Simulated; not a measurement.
Entries from a set of simulations; values are calculated unless marked as measured.

**Hf2CO2 MXene bilayer (AA) in a perpendicular field**

The cell holds 10 atoms: 4 O, 4 Hf and 2 C. Its edges and angles: a = 3.297 Å, b = 3.297 Å, c = 28.789 Å, α = 90.0°, β = 90.0°, γ = 120.0°. Regions: layer 1: Hf2CO2 MXene, 5 atoms (2 O, 2 Hf and 1 C); layer 2: Hf2CO2 MXene, 5 atoms (2 O, 2 Hf and 1 C). Vacuum lies along c.

* method: plane-wave DFT, PBE-D3(BJ), built-in PAW (and 1 further level or step)
* program: unnamed code
* settings of one run: cutoff 420 eV, 18×18×1 k-mesh, Fermi-Dirac occupations, smearing width 0.02585 eV, 2 layers, stack Hf2CO2 MXene bilayer (AA), PAW set soft 2
* cost: 6 runs, 19 min in all on 4 threads of Intel Xeon at 2.50GHz (Skylake/Cascade Lake), shared host (the runs of this entry)
* notes: The program’s warnings: xc potential rough in thin density. Semilocal functionals give gaps that are too small, and excitons are not included. Spin-orbit coupling is left out, which matters for the bands of elements this heavy. The MXene’s terminations sit over the metal atoms of its far layer; the site over carbon or nitrogen, which some compounds prefer, was not run.
* gap without field: 0.774 eV
* ionisation energy, upper face: 5.31 eV
* electron affinity, upper face: 4.54 eV
* equivalent conductor thickness, atoms held: 10.9 Å

The induced dipole equals that of a perfect conductor 10.86 Å thick, while the outer atoms lie 10.79 Å apart; an out-of-plane ε follows only once a thickness t is chosen, by 1 − 1/ε = 10.86 Å / t. The gap goes from 0.77 eV to 0.64 eV at 0.3 V/Å.

**3-layer blue phosphorene (AB) in a perpendicular field**

The cell holds 6 atoms: 6 P. Cell: a = 3.253 Å, b = 3.253 Å, c = 28.903 Å, α = 90.0°, β = 90.0°, γ = 120.0°. Regions: layer 1: blue phosphorene, 2 atoms (2 P); layer 2: blue phosphorene, 2 atoms (2 P); layer 3: blue phosphorene, 2 atoms (2 P). Vacuum lies along c.

```xyz
6
Lattice="3.2534 0.0000 0.0000 -1.6267 2.8175 0.0000 0.0000 0.0000 28.9030" Properties=species:S:1:pos:R:3
P     1.6267    0.9392    9.0000
P     0.0000    1.8783   10.2437
P     0.0000    0.0000   13.5649
P     1.6267    0.9392   14.8085
P     1.6267    0.9392   18.6572
P     0.0000    1.8783   19.9030
```

| Item | Value |
| --- | --- |
| method | plane-wave DFT, PBE-D3(BJ), built-in PAW (and 1 further level or step) |
| program | unnamed code |
| settings of one run | cutoff 420 eV, 18×18×1 k-mesh, smearing width 0.02585 eV, 3 layers, stack 3-layer blue phosphorene (AB), PAW set soft 2 |
| cost | 12 runs, 11 min in all on 2 threads of Intel Xeon at 2.50GHz (Skylake/Cascade Lake), shared host (the runs of this entry) |
| notes | The program’s warnings: xc potential rough in thin density. Semilocal functionals give gaps that are too small, and excitons are not included. |
| gap without field | 0.965 eV |
| ionisation energy, upper face | 5.48 eV |
| electron affinity, upper face | 4.51 eV |
| equivalent conductor thickness, atoms held | 11.4 Å |

The induced dipole equals that of a perfect conductor 11.44 Å thick, while the outer atoms lie 10.90 Å apart; an out-of-plane ε follows only once a thickness t is chosen, by 1 − 1/ε = 11.44 Å / t. The gap goes from 0.96 eV to 0.61 eV at -0.4 V/Å.

[Logs are printed without paths, hosts, clocks, repeated set-up lines and the standing remarks that a program may print on its own settings, such as how far it seeks lower states.]

[Hosts, paths, dates, database ids (printed as entryN), source tags and the programs' standing remarks are cut or masked in the printed files.]

[Maps of the electrostatic potential energy from the program leave out the sawtooth potential of an applied field or a dipole correction, so their vacuum need not be flat; planar profiles and work functions include it.]
